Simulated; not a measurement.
Records of electronic-structure calculations.

## Y2CS2 MXene monolayer in a perpendicular field

The cell holds 5 atoms: 2 S, 2 Y and 1 C. Cell: a = 3.806 Å, b = 3.806 Å, c = 23.784 Å, α = 90.0°, β = 90.0°, γ = 120.0°. Vacuum lies along c.

```xyz
5
Lattice="3.8055 0.0000 0.0000 -1.9028 3.2957 0.0000 0.0000 0.0000 23.7836" Properties=species:S:1:pos:R:3
S     0.0000    2.1971    9.0000
Y     1.9028    1.0986   10.4367
C     0.0000    0.0000   11.8918
Y     0.0000    2.1971   13.3469
S     1.9028    1.0986   14.7836
```

| Quantity | Value |
| --- | --- |
| method | plane-wave DFT, PBE-D3(BJ), built-in PAW (and 1 further level or step) |
| program | unnamed code |
| settings of one run | cutoff 420 eV, 18×18×1 k-mesh, smearing width 0.02585 eV, 1 layers, stack Y2CS2 MXene monolayer |
| cost | 4 runs, 2.9 min in all on 2 threads of Arm Neoverse V1, shared host (the runs of this entry) |
| notes | The program’s warnings: xc potential rough in thin density. The main runs have no spin polarisation; a magnetic state could lie lower and would change these results. Spin-orbit coupling is left out. The MXene’s terminations sit over the metal atoms of its far layer; the site over carbon or nitrogen, which some compounds prefer, was not run. |
| gap without field | none |
| work function, upper face | 6.72 eV |
| equivalent conductor thickness, atoms held | 7.61 Å |

The induced dipole equals that of a perfect conductor 7.61 Å thick, while the outer atoms lie 5.78 Å apart. There is no gap over 0.03 eV, with or without the field.

**HfSi2P4 monolayer in a perpendicular field**

The cell holds 7 atoms: 4 P, 2 Si and 1 Hf. Cell: a = 3.586 Å, b = 3.586 Å, c = 27.473 Å, α = 90.0°, β = 90.0°, γ = 120.0°. Vacuum lies along c.

| Item | Value |
| --- | --- |
| method | plane-wave DFT, PBE-D3(BJ), built-in PAW (and 1 further level or step) |
| program | unnamed code |
| settings of one run | cutoff 420 eV, 18×18×1 k-mesh, smearing width 0.02585 eV, 1 layers, stack HfSi2P4 monolayer |
| cost | 4 runs, 4.8 min in all on 2 threads of Arm Neoverse V1, shared host (the runs of this entry) |
| notes | The program’s warnings: xc potential rough in thin density. The main runs have no spin polarisation; a magnetic state could lie lower and would change these results. Spin-orbit coupling is left out, which matters for the bands of elements this heavy. The outer anions sit over the metal atoms, one of several polytypes of such layers and not the lowest for every compound. |
| gap without field | none |
| work function, upper face | 5.50 eV |
| equivalent conductor thickness, atoms held | 11.4 Å |

The induced dipole equals that of a perfect conductor 11.39 Å thick, while the outer atoms lie 9.47 Å apart. There is no gap over 0.03 eV, with or without the field.

[Logs are printed without paths, hosts, clocks, repeated set-up lines and the standing remarks that a program may print on its own settings, such as how far it seeks lower states.]

[Hosts, paths, dates, database ids (printed as entryN), source tags and the programs' standing remarks are cut or masked in the printed files.]

[Maps of the electrostatic potential energy from the program leave out the sawtooth potential of an applied field or a dipole correction, so their vacuum need not be flat; planar profiles and work functions include it.]
